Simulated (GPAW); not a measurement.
## ZrGe2As4 monolayer: dipole along the normal against field, fitted and tested on a withheld row

System: ZrGe2As4 monolayer, 4 As, 2 Ge and 1 Zr in the cell. Cell as run: a = 3.876, b = 3.876, c = 28.231 Å, angles 90.0, 90.0, 120.0°, 7 atoms. From the study “ZrGe2As4 monolayer in an electric field”.

Method: GPAW, PAW setups; layer in a repeated cell with vacuum, relaxation of atoms and in-plane cell; induced dipole against applied field (GPAW 26.7.0). Settings shared by all rows: cutoff 400 eV. The layer's cell and atoms come from the relaxation; spin-orbit coupling and temperature are left out.

The table, with one value held back:

```tsv
field (V/Å)	dipole along the normal (e·Å)
-0.2	-0.1785
-0.1	-0.0893
-0.05	?
0	0.0022
0.05	0.0446
0.1	0.0893
0.2	0.1785
0.3	0.2678
```

Q: Choose a law, fit it, and give the withheld dipole along the normal (field = -0.05 V/Å).

**Law.** In a weak field the induced dipole is proportional to the field, so the points should lie on a straight line whose intercept is the permanent dipole. In symbols, p = c0 + c1 F, with dipole along the normal in e·Å.

**Fit.** Least squares on 7 rows: the means are 0.05 for F and 0.0449429 for the value; the sums about the means are Sxx = 0.175 and Sxy = 0.1561. So c1 = Sxy/Sxx = 0.892 and c0 = 0.0449429 − c1 × 0.05 = 3.4286e-4.

```tsv
field (V/Å)	computed	fit	computed − fit
-0.2	-0.1785	-0.17806	-0.00044
-0.1	-0.0893	-0.08886	-0.00044
0	0.0022	0.00034	0.00186
0.05	0.0446	0.04494	-0.00034
0.1	0.0893	0.08954	-0.00024
0.2	0.1785	0.17874	-0.00024
0.3	0.2678	0.26794	-0.00014
```

The slope, 0.892 e Å²/V, is the response of the cell; times 14.40 eV Å it is a polarisability volume α of 12.8 Å³. Over the cell's area of 13.01 Å², 4πα/A = 12.4 Å, which in a slab model is d (1 − 1/ε).

**Prediction.** At field = -0.05 V/Å the law predicts -0.04426 e·Å. The computed value is -0.0446 e·Å, 0.00034 below the prediction. The row lies between fitted rows, so this is an interpolation. The miss is smaller than the rms residual of the fit, 0.00077.

Measured cost of this study's runs, whether or not they are used above (GPAW, whole script, PBE, ZrGe2As4, 7 atoms, k-mesh 9×9, cutoff 400 eV): 8 runs, 83 s to 6.2 min each, on 1 thread of Arm Neoverse V1, shared host.

[Logs are printed without paths, hosts, clocks, repeated set-up lines and the standing remarks that a program may print on its own settings, such as how far it seeks lower states.]

[Hosts, paths, dates, database ids (printed as entryN), source tags and the programs' standing remarks are cut or masked in the printed files.]
